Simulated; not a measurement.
# Se_i (6-fold void) in CdSe (F-43m), charge −2

Aim: the structure, spin and electronic states of Se_i (6-fold void) in CdSe (F-43m) with charge −2. The model is a cell of 54 host atoms with 1 Se put in.

Method: plane-wave PAW DFT, r2SCAN; relaxation and single points of a defect supercell at fixed charge in a uniform background.

### 1. Starting point

The cell holds 55 atoms: 27 Cd and 28 Se. Cell: a = 13.012 Å, b = 13.012 Å, c = 13.012 Å, α = 60.0°, β = 60.0°, γ = 60.0°. It derives from CdSe (space group F-43m). Nearest the centre at fractional (0.708, 0.208, 0.875): Se55 at 0.00 Å, Cd37 at 2.54 Å, Se42 at 2.54 Å, Cd47 at 2.54 Å, Se38 at 2.54 Å, Cd43 at 2.54 Å, Se48 at 2.54 Å, Se20 at 3.98 Å. The cell carries charge −2.

Coordinates:

```xyz
55
Lattice="0.0000 9.2011 9.2011 9.2011 0.0000 9.2011 9.2011 9.2011 0.0000" Properties=species:S:1:pos:R:3 pbc="T T T"
Cd    0.0000    0.0000    0.0000
Se    1.5335    1.5335    1.5335
Cd    3.0670    3.0670    0.0000
Se    4.6006    4.6006    1.5335
Cd    6.1341    6.1341    0.0000
Se    7.6676    7.6676    1.5335
Cd    3.0670    0.0000    3.0670
Se    4.6006    1.5335    4.6006
Cd    6.1341    3.0670    3.0670
Se    7.6676    4.6006    4.6006
Cd    9.2011    6.1341    3.0670
Se   10.7347    7.6676    4.6006
Cd    6.1341    0.0000    6.1341
Se    7.6676    1.5335    7.6676
Cd    9.2011    3.0670    6.1341
Se   10.7347    4.6006    7.6676
Cd   12.2682    6.1341    6.1341
Se   13.8017    7.6676    7.6676
Cd    0.0000    3.0670    3.0670
Se    1.5335    4.6006    4.6006
Cd    3.0670    6.1341    3.0670
Se    4.6006    7.6676    4.6006
Cd    6.1341    9.2011    3.0670
Se    7.6676   10.7347    4.6006
Cd    3.0670    3.0670    6.1341
Se    4.6006    4.6006    7.6676
Cd    6.1341    6.1341    6.1341
Se    7.6676    7.6676    7.6676
Cd    9.2011    9.2011    6.1341
Se   10.7347   10.7347    7.6676
Cd    6.1341    3.0670    9.2011
Se    7.6676    4.6006   10.7347
Cd    9.2011    6.1341    9.2011
Se   10.7347    7.6676   10.7347
Cd   12.2682    9.2011    9.2011
Se   13.8017   10.7347   10.7347
Cd    0.0000    6.1341    6.1341
Se    1.5335    7.6676    7.6676
Cd    3.0670    9.2011    6.1341
Se    4.6006   10.7347    7.6676
Cd    6.1341   12.2682    6.1341
Se    7.6676   13.8017    7.6676
Cd    3.0670    6.1341    9.2011
Se    4.6006    7.6676   10.7347
Cd    6.1341    9.2011    9.2011
Se    7.6676   10.7347   10.7347
Cd    9.2011   12.2682    9.2011
Se   10.7347   13.8017   10.7347
Cd    6.1341    6.1341   12.2682
Se    7.6676    7.6676   13.8017
Cd    9.2011    9.2011   12.2682
Se   10.7347   10.7347   13.8017
Cd   12.2682   12.2682   12.2682
Se   13.8017   13.8017   13.8017
Se    9.9679   14.5685    8.4344
```

Known beforehand: the electronic dielectric constant, 8.42, and the static one, 12.20, computed on the host (DFPT, PBEsol, on the r2SCAN cell), and a cell off the functional's own equilibrium shifts the ionic part.

The cell's shortest repeat is 13.0 Å.

### 2. Relaxing the atoms, r2SCAN

Each atom starts 0.05 Å or so off its site in a random direction: a symmetric start keeps its symmetry, and would miss off-centre moves and Jahn–Teller distortions. Forces are taken at one point at (¼, ¼, ¼). The cell holds 2 electrons more than the neutral one, with a uniform background that keeps it neutral on the whole.

qm2.relax/input.yaml

```yaml
crystal:
  lattice:
    - [0.0, 3.0670449, 3.0670449]
    - [3.0670449, 0.0, 3.0670449]
    - [3.0670449, 3.0670449, 0.0]
  atoms:
    - { symbol: Cd, position: [0.0, 0.0, 0.0] }
    - { symbol: Se, position: [0.25, 0.25, 0.25] }
  supercell: [3, 3, 3]
  defects:
    - { interstitial: { symbol: Se, position: [0.708333, 0.208333, 0.875] } }
total_charge: -2
basis:
  ecutwfc: 500
  xc_grid: 2
hamiltonian:
  xc: r2scan
kpoints:
  mp_grid: { grid: [1, 1, 1], shift: [0.25, 0.25, 0.25] }
scf:
  occupations: { method: fixed }
  max_iter: 100
output:
  forces: true
  charged_corrections: { epsilon: 8.42, static_epsilon: 12.2 }
relax:
  f_tol: 0.02
  max_steps: 80
  random_displacement: { amplitude: 0.05, seed: 471 }
checkpoint:
  write: "../qm2.relax.run"
  compress: false
  write_wavefunctions: true
  write_every: 100000
```

Command:

```
dft run input.yaml --threads 10 --pin off --max-ram 37683MiB --backend cuda --events-out ev --progress --plain --runs-dir out
```

Numbers of over 12 decimals in the logs are rounded to 6 here.

Output:

```text
[... repeated set-up lines and file paths are left out, and long positions are rounded to six places ...]
Engine: dft, x86_64-unknown-linux-gnu
Pseudopotentials: kind: paw
Pseudopotential: Cd, paw, valence charge 20, recommended cutoff 500 eV (meta_gga), Cd.paw
Pseudopotential: Se, paw, valence charge 16, recommended cutoff 500 eV (meta_gga), Se.paw
Functional definition: r2SCAN
  parameter k0 = 0.174
  parameter k1 = 0.065
  parameter a1 = 4.9479
  exchange = r2scan_x(k0 = k0, k1 = k1, a1 = a1)
  correlation = r2scan_c
device memory: the entry about to start is reckoned to put 8.0 GiB on a device that reports 78.6 GiB free
GPU FFT provider: cuFFT
GPU libraries: cuBLAS 13.8.2, cuFFT 12.4.0, cuSOLVER 12.3.4
Crystal: 55 atoms, lattice volume = 1557.952 Å³
Basis set: ecut = 500 eV, 39597 PW (Γ), exchange–correlation on 192×192×192 points (8 copies of the dense FFT grid, shifted against one another)
Bands: 594, of which v1, the nominal top of the filled ones, is band 495 counted from 1 (494 counted from 0)
Symmetry: 1 space group operations
k-points: 1
Non-local potential: Cd, projectors of the file, l = 0: 3, l = 1: 2, l = 2: 2, l = 3: 1
Non-local potential: Se, projectors of the file, l = 0: 2, l = 1: 2, l = 2: 3, l = 3: 1
PAW form: soft (Blöchl's): semilocal exchange-correlation on the pseudo side does not see the compensation charge
PAW frozen core: Cd, regenerated for the run's functional (the file was generated under x = pbe(κ = 0.804, μ = 0.219515), c = pbe(β = 0.066725))
PAW frozen core: Se, regenerated for the run's functional (the file was generated under x = pbe(κ = 0.804, μ = 0.219515), c = pbe(β = 0.066725))
PAW one-centre angular grid: Cd, 590 points (default); XC on 160 Gauss nodes
PAW one-centre angular grid: Se, 590 points (default); XC on 160 Gauss nodes
Initial density: superposition of atomic densities (neutral atoms scaled as one to the charged cell's electrons: chi_scale 0, normalization atom), corrected by the library's trained network
Initial wavefunctions: pseudopotential atomic-orbital guess
GPU buffer pool allocated for 884736 grid points (all kernels)
GPU transforms: local potential and band sums: pruned to the plane-wave sphere, on 96×96×96
Functional: x = r2scan, c = r2scan; τ floored in thin density (d = 2e-4 eV/Å³)
SCF iter   1: F=—  HF=-376645.208891 eV  |F-HF|=—  |Δ(HF+E_count)|=         —  Δρ=1.04e-2  dr2=2.84e0  dr2_τ=5.40e-1  ethr=1.77e-3  ⟨swp⟩=5.0  Hψ=1648  notcnv=0  defer=97
preconditioner: auto → Resta (q_TF=auto, 2.530 Å⁻¹)  ε∞=3.9  [insulator: Δε(μ)=0.146 eV  Ē_g=12.358 eV  n_scr=410 (ndim 8)  ℏωp=20.9 eV  f_vac=0.207  ε∞_Penn≈3.9]
SCF iter   2: F=—  HF=-376645.163124 eV  |F-HF|=—  |Δ(HF+E_count)|=   4.58e-2  Δρ=5.68e-3  dr2=1.15e0  dr2_τ=3.34e-2  ethr=2.87e-4  ⟨swp⟩=3.0  Hψ=919  notcnv=0  defer=97
SCF iter   3: F=—  HF=-376645.051740 eV  |F-HF|=—  |Δ(HF+E_count)|=   1.11e-1  Δρ=3.44e-3  dr2=2.09e-1  dr2_τ=6.05e-3  ethr=1.16e-4  ⟨swp⟩=3.0  Hψ=894  notcnv=0  defer=97
SCF iter   4: F=—  HF=-376645.031418 eV  |F-HF|=—  |Δ(HF+E_count)|=   2.03e-2  Δρ=2.10e-3  dr2=9.37e-2  dr2_τ=3.29e-3  ethr=2.11e-5  ⟨swp⟩=3.0  Hψ=910  notcnv=0  defer=97
SCF iter   5: F=—  HF=-376645.054004 eV  |F-HF|=—  |Δ(HF+E_count)|=   2.26e-2  Δρ=3.89e-3  dr2=4.47e-1  dr2_τ=5.30e-3  ethr=9.47e-6  ⟨swp⟩=3.0  Hψ=891  notcnv=0  defer=97  recentre
SCF iter   6: F=—  HF=-376645.049965 eV  |F-HF|=—  |Δ(HF+E_count)|=   4.04e-3  Δρ=1.20e-3  dr2=3.47e-2  dr2_τ=4.94e-4  ethr=9.47e-6  ⟨swp⟩=2.0  Hψ=753  notcnv=0  defer=97
SCF iter   7: F=—  HF=-376645.057689 eV  |F-HF|=—  |Δ(HF+E_count)|=   7.72e-3  Δρ=5.69e-4  dr2=8.25e-3  dr2_τ=6.98e-5  ethr=3.51e-6  ⟨swp⟩=2.0  Hψ=753  notcnv=0  defer=97
SCF iter   8: F=—  HF=-376645.054815 eV  |F-HF|=—  |Δ(HF+E_count)|=   2.87e-3  Δρ=5.05e-4  dr2=7.18e-3  dr2_τ=6.72e-5  ethr=8.33e-7  ⟨swp⟩=2.0  Hψ=752  notcnv=0  defer=90
SCF iter   9: F=—  HF=-376645.054898 eV  |F-HF|=—  |Δ(HF+E_count)|=   8.26e-5  Δρ=8.20e-4  dr2=2.11e-2  dr2_τ=1.93e-4  ethr=7.26e-7  ⟨swp⟩=2.0  Hψ=751  notcnv=0  defer=92  recentre
SCF iter  10: F=—  HF=-376645.055146 eV  |F-HF|=—  |Δ(HF+E_count)|=   2.49e-4  Δρ=1.32e-3  dr2=5.38e-2  dr2_τ=4.29e-4  ethr=7.26e-7  ⟨swp⟩=1.0  Hψ=594  notcnv=0  defer=92
SCF iter  11: F=—  HF=-376645.054628 eV  |F-HF|=—  |Δ(HF+E_count)|=   5.18e-4  Δρ=1.57e-4  dr2=6.15e-4  dr2_τ=6.47e-6  ethr=7.26e-7  ⟨swp⟩=1.0  Hψ=504  notcnv=0  defer=92
SCF iter  12: F=—  HF=-376645.054638 eV  |F-HF|=—  |Δ(HF+E_count)|=   9.43e-6  Δρ=3.42e-4  dr2=3.60e-3  dr2_τ=3.36e-5  ethr=6.21e-8  ⟨swp⟩=2.0  Hψ=588  notcnv=0  defer=92
SCF iter  13: F=—  HF=-376645.054591 eV  |F-HF|=—  |Δ(HF+E_count)|=   4.65e-5  Δρ=2.35e-4  dr2=1.61e-3  dr2_τ=1.81e-5  ethr=6.21e-8  ⟨swp⟩=2.0  Hψ=751  notcnv=0  defer=94
SCF iter  14: F=—  HF=-376645.054591 eV  |F-HF|=—  |Δ(HF+E_count)|=   5.64e-7  Δρ=4.51e-4  dr2=6.22e-3  dr2_τ=4.03e-5  ethr=6.21e-8  ⟨swp⟩=2.0  Hψ=751  notcnv=0  defer=94  recentre
SCF iter  15: F=—  HF=-376645.054578 eV  |F-HF|=—  |Δ(HF+E_count)|=   1.33e-5  Δρ=2.52e-4  dr2=1.95e-3  dr2_τ=2.34e-5  ethr=6.21e-8  ⟨swp⟩=2.0  Hψ=505  notcnv=0  defer=94
SCF iter  16: F=—  HF=-376645.054582 eV  |F-HF|=—  |Δ(HF+E_count)|=   4.14e-6  Δρ=3.35e-4  dr2=3.38e-3  dr2_τ=1.66e-5  ethr=6.21e-8  ⟨swp⟩=1.0  Hψ=504  notcnv=0  defer=94
SCF iter  17: F=—  HF=-376645.054567 eV  |F-HF|=—  |Δ(HF+E_count)|=   1.50e-5  Δρ=1.52e-4  dr2=6.94e-4  dr2_τ=2.54e-6  ethr=6.21e-8  ⟨swp⟩=1.0  Hψ=504  notcnv=0  defer=94
SCF iter  18: F=—  HF=-376645.054566 eV  |F-HF|=—  |Δ(HF+E_count)|=   9.83e-7  Δρ=1.38e-4  dr2=5.61e-4  dr2_τ=6.31e-6  ethr=6.21e-8  ⟨swp⟩=1.0  Hψ=504  notcnv=0  defer=94
SCF iter  19: F=—  HF=-376645.054565 eV  |F-HF|=—  |Δ(HF+E_count)|=   2.99e-7  Δρ=1.64e-4  dr2=8.00e-4  dr2_τ=3.61e-6  ethr=5.66e-8  ⟨swp⟩=1.0  Hψ=504  notcnv=0  defer=94
SCF iter  20: F=—  HF=-376645.054564 eV  |F-HF|=—  |Δ(HF+E_count)|=   1.74e-6  Δρ=1.04e-4  dr2=3.24e-4  dr2_τ=5.16e-6  ethr=5.66e-8  ⟨swp⟩=1.0  Hψ=504  notcnv=0  defer=94
SCF iter  21: F=—  HF=-376645.054571 eV  |F-HF|=—  |Δ(HF+E_count)|=   6.76e-6  Δρ=2.35e-4  dr2=1.65e-3  dr2_τ=1.00e-5  ethr=3.28e-8  ⟨swp⟩=1.0  Hψ=504  notcnv=0  defer=94  recentre
SCF iter  22: F=—  HF=-376645.054569 eV  |F-HF|=—  |Δ(HF+E_count)|=   1.91e-6  Δρ=1.98e-4  dr2=1.17e-3  dr2_τ=8.50e-6  ethr=3.28e-8  ⟨swp⟩=1.0  Hψ=504  notcnv=0  defer=94
SCF iter  23: F=—  HF=-376645.054564 eV  |F-HF|=—  |Δ(HF+E_count)|=   4.18e-6  Δρ=1.12e-4  dr2=3.76e-4  dr2_τ=2.29e-6  ethr=3.28e-8  ⟨swp⟩=1.0  Hψ=504  notcnv=0  defer=94
SCF iter  24: F=—  HF=-376645.054563 eV  |F-HF|=—  |Δ(HF+E_count)|=   1.40e-6  Δρ=4.01e-5  dr2=4.80e-5  dr2_τ=3.20e-7  ethr=3.28e-8  ⟨swp⟩=1.0  Hψ=504  notcnv=0  defer=94
[...]
relax step   8: F+E_penalty+E_count = -376648.66778511 eV  Δ(F+E_penalty+E_count) = -2.065e-1 eV  max|allowed force component| = 2.474e-1 eV/Å  Δτ_max = 0.2000 Å  (6 SCF iters, dr2 threshold 1.00e-4 eV, accepted)
relax step   9: F+E_penalty+E_count = -376648.76124763 eV  Δ(F+E_penalty+E_count) = -9.346e-2 eV  max|allowed force component| = 1.624e-1 eV/Å  Δτ_max = 0.2000 Å  (7 SCF iters, dr2 threshold 1.16e-5 eV, accepted)
relax step  10: F+E_penalty+E_count = -376648.80759925 eV  Δ(F+E_penalty+E_count) = -4.635e-2 eV  max|allowed force component| = 1.365e-1 eV/Å  Δτ_max = 0.2000 Å  (8 SCF iters, dr2 threshold 5.02e-6 eV, accepted)
relax step  11: F+E_penalty+E_count = -376648.81983087 eV  Δ(F+E_penalty+E_count) = -1.223e-2 eV  max|allowed force component| = 9.621e-2 eV/Å  Δτ_max = 0.1950 Å  (7 SCF iters, dr2 threshold 8.03e-6 eV, accepted)
relax step  12: F+E_penalty+E_count = -376648.82404472 eV  Δ(F+E_penalty+E_count) = -4.214e-3 eV  max|allowed force component| = 6.932e-2 eV/Å  Δτ_max = 0.0993 Å  (7 SCF iters, dr2 threshold 4.60e-6 eV, accepted)
relax step  13: F+E_penalty+E_count = -376648.82899288 eV  Δ(F+E_penalty+E_count) = -4.948e-3 eV  max|allowed force component| = 3.285e-2 eV/Å  Δτ_max = 0.0673 Å  (7 SCF iters, dr2 threshold 2.39e-6 eV, accepted)
relax step  14: F+E_penalty+E_count = -376648.82856713 eV  Δ(F+E_penalty+E_count) = +4.258e-4 eV  max|allowed force component| = 5.525e-2 eV/Å  Δτ_max = 0.0430 Å  (8 SCF iters, rejected (line search))
SCF iter   1: F=—  HF=-376648.765062 eV  |F-HF|=—  |Δ(HF+E_count)|=         —  Δρ=7.44e-4  dr2=7.73e-3  dr2_τ=8.73e-2  ethr=7.72e-6  ⟨swp⟩=5.0  Hψ=1383  notcnv=0  defer=97
SCF iter   2: F=—  HF=-376648.807342 eV  |F-HF|=—  |Δ(HF+E_count)|=   4.23e-2  Δρ=3.50e-4  dr2=1.09e-3  dr2_τ=8.06e-5  ethr=7.81e-7  ⟨swp⟩=2.0  Hψ=1152  notcnv=0  defer=97
SCF iter   3: F=—  HF=-376648.816957 eV  |F-HF|=—  |Δ(HF+E_count)|=   9.62e-3  Δρ=1.17e-4  dr2=1.31e-4  dr2_τ=1.38e-5  ethr=1.10e-7  ⟨swp⟩=2.0  Hψ=990  notcnv=0  defer=96
SCF iter   4: F=—  HF=-376648.829954 eV  |F-HF|=—  |Δ(HF+E_count)|=   1.30e-2  Δρ=2.99e-5  dr2=1.57e-5  dr2_τ=4.21e-7  ethr=1.32e-8  ⟨swp⟩=2.0  Hψ=988  notcnv=0  defer=94
SCF iter   5: F=—  HF=-376648.829961 eV  |F-HF|=—  |Δ(HF+E_count)|=   7.67e-6  Δρ=9.54e-6  dr2=2.29e-6  dr2_τ=7.38e-8  ethr=1.58e-9  ⟨swp⟩=2.0  Hψ=956  notcnv=0  defer=94
SCF iter   6: F=—  HF=-376648.829961 eV  |F-HF|=—  |Δ(HF+E_count)|=   3.23e-7  Δρ=4.43e-6  dr2=3.88e-7  dr2_τ=7.09e-9  ethr=2.31e-10  ⟨swp⟩=2.0  Hψ=988  notcnv=0  defer=94
SCF iter   7: F=-376648.829961 eV  HF=-376648.829961 eV  |F-HF|=3.20e-9  |Δ(HF+E_count)|=   1.38e-7  Δρ=1.37e-6  dr2=3.93e-8  dr2_τ=9.10e-10  ethr=1.01e-11  ⟨swp⟩=4.0  Hψ=1938  notcnv=0
SCF 15 converged in 7 iterations: F = -376648.829961 eV  dr2 = 3.93e-8
relax step  15: F+E_penalty+E_count = -376648.82996099 eV  Δ(F+E_penalty+E_count) = -9.681e-4 eV  max|allowed force component| = 4.572e-3 eV/Å  Δτ_max = 0.0205 Å  (7 SCF iters, accepted)
NSCF: frozen V_eff on 1 k-points
the band table was solved once a step of the walk had ended and its energy, with any forces and stress, was formed, with the checks that follow a solve (2495 applications of the Hamiltonian). They found nothing against the state; [...]
iter 1 solved again at ethr=3.96e-12 eV; its pass at ethr=3.10e-3 eV (dr2=3.92e-8 eV) is discarded
SCF iter   1: F=—  HF=-376648.829961 eV  |F-HF|=—  |Δ(HF+E_count)|=         —  Δρ=1.37e-6  dr2=3.93e-8  dr2_τ=9.10e-10  ethr=3.96e-12  ⟨swp⟩=2.0  Hψ=2146  notcnv=0
SCF iter   2: F=-376648.829961 eV  HF=-376648.829961 eV  |F-HF|=5.12e-9  |Δ(HF+E_count)|=   2.21e-9  Δρ=7.95e-7  dr2=1.34e-8  dr2_τ=3.89e-10  ethr=3.96e-12  ⟨swp⟩=3.0  Hψ=1544  notcnv=0
SCF 16 converged in 2 iterations: F = -376648.829961 eV  dr2 = 1.34e-8
NSCF: frozen V_eff on 1 k-points
the band table was solved once a step of the walk had ended and its energy, with any forces and stress, was formed, with the checks that follow a solve (1953 applications of the Hamiltonian). They found nothing against the state; [...]
SCF converged after 2 iterations
Free energy (F): -376648.829961 eV
Harris-Foulkes:  -376648.829961 eV  (|F-HF|=5.12e-9)
Internal energy: -376648.829961 eV  (E = F + TS)
E sigma→0 (E₀):  -376648.829961 eV
Fermi energy:    8.580196 eV
--- Per-component energies (eV) ---
  E_band       = -25511.134205
  E_kinetic    = 17014.146987
  E_local      = -175535.149777  (includes V_loc(G=0)·N_el)
  E_nonlocal   = -15737.624942
  E_hartree    = 83563.446726
  E_xc         = -7323.112048
  E_vxc        = -9637.308204  (∫ρ·V_xc dr)
  E_paw        = -164766.013204  (= ΣΔE_a)
  E_vpaw       = -9357.482579  (= ΣTr[D̂ρ^β])
  E_aug_tail   = -0.005721  (compensation charges beyond the density's cutoff)
  E_vtau       = 615.396078  (kinetic-family band-sum trace: ∫τ·v_τ [+ j·A + Jᵃ·Aᵃ] dr)
  E_ewald      = -113799.855607
  E_core_change = -64.662376  (= ΣΔE_core)
  E_smearing   = -0.000000  (= −TS)
  E_closure    = -0.000000  (closes the sum)
  E_deformation_potential = -25.894789  (in the stress; not in F)
  Σ components = -376648.829961   (vs F -376648.829961, Δ=0.00e0)
--- Forces (eV/Å), atoms counted from 1 ---
  atom   1  Cd     0.00058793    -0.00209514     0.00051182
  atom   2  Se    -0.00059420    -0.00046293    -0.00002197
  [... 17 atoms left out ...]
  atom  20  Se    -0.00048872     0.00102148     0.00014577
  [... 4 atoms left out ...]
  atom  25  Cd     0.00044031    -0.00069153     0.00035988
  [... 4 atoms left out ...]
  atom  30  Se    -0.00043453    -0.00018062     0.00006743
  [... 6 atoms left out ...]
  atom  37  Cd     0.00040788    -0.00037469    -0.00027368
  atom  38  Se    -0.00151342    -0.00379601     0.00459508
  [... 3 atoms left out ...]
  atom  42  Se     0.00276560     0.00014378     0.00280591
  atom  43  Cd    -0.00193521     0.00259340    -0.00146144
  [... 3 atoms left out ...]
  atom  47  Cd    -0.00021837     0.00027914     0.00004792
  atom  48  Se    -0.00078441     0.00094520    -0.00132386
  [... 6 atoms left out ...]
  atom  55  Se    -0.00385993     0.00186075    -0.00349014
  max |Σ_I F_I| component: 2.96e-3 eV/Å
--- Charged-cell corrections in eV (Makov–Payne, q = -2.000 e, ε = 12.200) ---
  F (periodic)     = -376648.829961  (uncorrected; the corrections below are reported, never added to it)
  E_corr1          = +0.588135  (monopole, q²α_M/2εL)
  F Makov-Payne    = -376648.241826  (F + E_corr1; no measured alignment; for a localised charge, not one spread in a band: unchecked)
  no potential alignment in this run, which stands beside a crystal: run the host's input off dft write-host-input, and read the two finished runs by dft place-levels (neither reads a slab, a wire or a sheet, whose cell leaves a vacuum)
--- Band table (eV) ---
  k-point 0: bands = ["-97.3872", "-97.3823", "-97.3821", "-97.3802", [... 586 left out ...] "15.7082", "15.7389", "15.7947", "15.8616"]
--- Relaxed structure (15 steps of the walk, 14 accepted, 0 SCFs on fresh bases) ---
  F+E_penalty+E_count = -376648.82996099 eV   max|allowed force component| = 4.572e-3 eV/Å
  atoms:
    - { symbol: Cd, position: [0.000431, -0.002601, -0.000112] }
    - { symbol: Se, position: [0.083527, 0.077334, 0.085927] }
    [... 17 atoms left out ...]
    - { symbol: Se, position: [0.415885, 0.079250, 0.084755] }
    [... 4 atoms left out ...]
    - { symbol: Cd, position: [0.329382, 0.328637, 0.003479] }
    [... 4 atoms left out ...]
    - { symbol: Se, position: [0.409859, 0.422666, 0.753570] }
    [... 6 atoms left out ...]
    - { symbol: Cd, position: [0.665949, -0.013411, 0.005055] }
    - { symbol: Se, position: [0.752160, 0.052966, 0.101177] }
    [... 3 atoms left out ...]
    - { symbol: Se, position: [0.746400, 0.073654, 0.755081] }
    - { symbol: Cd, position: [0.653860, 0.300930, 0.032554] }
    [... 3 atoms left out ...]
    - { symbol: Cd, position: [0.652631, 0.326633, 0.658554] }
    - { symbol: Se, position: [0.789357, 0.483053, 0.758769] }
    [... 6 atoms left out ...]
    - { symbol: Se, position: [0.762263, 0.297823, 0.796876] }
```

Run time: 24 s. Hardware: 1 × NVIDIA H100 80GB HBM3 with 10 threads of AMD EPYC 7R13 (Zen 3), shared host; peak memory 2.9 GiB.

Step by step:

| step | energy less that of the first step (eV) | largest force component (eV/Å) |
| --- | --- | --- |
| 1 | 0.0000 | 3.2296 |
| 2 | -1.9757 | 1.3031 |
| 3 | -2.6483 | 0.3280 |
| 4 | -2.8458 | 0.3193 |
| 5 | -3.0411 | 0.6814 |
| 6 | -3.2571 | 0.7778 |
| 7 | -3.4067 | 0.5671 |
| 8 | -3.6132 | 0.2474 |
| 9 | -3.7067 | 0.1624 |
| 10 | -3.7530 | 0.1365 |
| 11 | -3.7653 | 0.0962 |
| 12 | -3.7695 | 0.0693 |
| 13 | -3.7744 | 0.0329 |
| 14 | -3.7740 | 0.0552 |
| 15 | -3.7754 | 0.0046 |

Relaxation step 14 was tried and not accepted.

The atoms that moved most (Å, from the sites as typed, ahead of the random displacement, the mean shift of all atoms taken out):

| atom | dx | dy | dz | length |
| --- | --- | --- | --- | --- |
| Se55 | 0.108 | -0.229 | 1.317 | 1.341 |
| Se48 | 0.695 | 0.437 | 0.970 | 1.270 |
| Cd43 | 0.004 | 0.176 | -0.419 | 0.454 |
| Cd53 | 0.144 | -0.320 | 0.137 | 0.377 |
| Se38 | -0.112 | 0.178 | -0.263 | 0.337 |
| Cd11 | -0.012 | 0.150 | 0.293 | 0.329 |
| Cd47 | -0.133 | -0.210 | -0.194 | 0.315 |
| Se12 | 0.057 | 0.188 | 0.139 | 0.240 |

The largest force component ends at 0.0046 eV/Å, within the tolerance of 0.02 eV/Å. The energy fell by 3.78 eV, counted from the randomly displaced start.

Neighbours of Se55 at the end:

| atom | distance (Å) |
| --- | --- |
| Se48 | 2.379 |
| Cd47 | 2.603 |
| Cd43 | 2.672 |
| Cd11 | 3.161 |
| Se42 | 3.339 |
| Se6 | 3.600 |
| Se38 | 3.624 |
| Cd5 | 3.998 |
| Cd37 | 4.003 |

(Continued in part 2 of 2.)

[Logs are printed without paths, hosts, clocks, repeated set-up lines and the standing remarks that a program may print on its own settings, such as how far it seeks lower states.]

[Hosts, paths, dates, database ids (printed as entryN), source tags and the programs' standing remarks are cut or masked in the printed files.]

[A defect's name tells the site on which it was built; relaxed atoms can leave that site.]

[For some hosts the program warned that the k-mesh of the response run may be too coarse for force constants and the static dielectric constant; such warnings are not shown here.]
